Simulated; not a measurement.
# C: polytypes and their gaps

Polytypes differ only in how the bilayers stack. How do gap and energy follow the share h of hexagonal layers?

Calculated with an electronic-structure code, PBEsol, PAW files of the set soft_1, cutoff 600 eV, Fermi–Dirac smearing 0.02 eV, k-mesh 16×16×16, no spin polarisation, no spin-orbit coupling in one row; meshes follow the cell at fixed spacing.

```
polytype       h  atoms  space group  in-plane a (Å)  gap (eV)  lowest empty level  energy above the first row (meV a formula unit)
      3C       0      2        Fd-3m          2.5128     4.038     off Γ, indirect                                              0.0
      8H    0.25     16     P6_3/mmc          2.5091     4.295     off Γ, indirect                                              4.0
     15R     0.4     10         R-3m          2.5068     4.375     off Γ, indirect                                              6.6
      4H     0.5      8     P6_3/mmc          2.5053     4.444     off Γ, indirect                                              8.4
      9R  0.6667      6         R-3m          2.5031     4.400     off Γ, indirect                                             13.7
      2H       1      4     P6_3/mmc          2.4987     3.063     off Γ, indirect                                             23.7
```

**Question.** Estimate the gap at h = 0.3333, a row left out above.

The gap is fitted as a line in h, over h = 0, 0.25, 0.4 and 0.5. Rows of larger h or with the lowest empty level of another kind are set aside; among the rest its place may still shift.

A straight line through the 4 rows: the means are 0.2875 for h and 4.288 for the gap, Σ(Δx)² = 0.1419 and ΣΔxΔy = 0.1145, so the slope is 0.1145/0.1419 = 0.8074 and the intercept 4.288 − (0.8074)(0.2875) = 4.0559.

The line gives 4.325 eV. The run itself gives 4.329 eV, so the estimate misses by 0.004 eV; the fitted rows themselves lie up to 0.037 eV off the law.

With the withheld row included, the lowest energy is at h = 0, and all rows lie within 23.7 meV a formula unit; the meshes differ from cell to cell, so differences of a meV or two aren't resolved. Semilocal functionals give gaps that are too small, and the error differs from valley to valley, so the order of close valleys can be wrong too.

Measured cost of this study's runs, whether or not they are used above (cell relaxation and bands, PBEsol, C, cutoff 600 eV), on shared hosts:

| atoms | k-mesh | hardware | wall time |
| --- | --- | --- | --- |
| 2 | 16×16×16 | 4 threads of Arm Neoverse V2 | 2.9 s |
| 16 | 15×15×2 | 4 threads of Arm Neoverse V1 | 33 s |
| 12 | 15×15×3 | 4 threads of Arm Neoverse V1 | 22 s |
| 10 | 15×15×15 | 4 threads of Arm Neoverse V1 | 94 s |
| 8 | 15×15×4 | 4 threads of Arm Neoverse V1 | 15 s |
| 6 | 15×15×15 | 4 threads of Arm Neoverse V1 | 36 s |
| 4 | 15×15×8 | 4 threads of Arm Neoverse V1 | 7.5 s |

[Logs are printed without paths, hosts, clocks, repeated set-up lines and the standing remarks that a program may print on its own settings, such as how far it seeks lower states.]
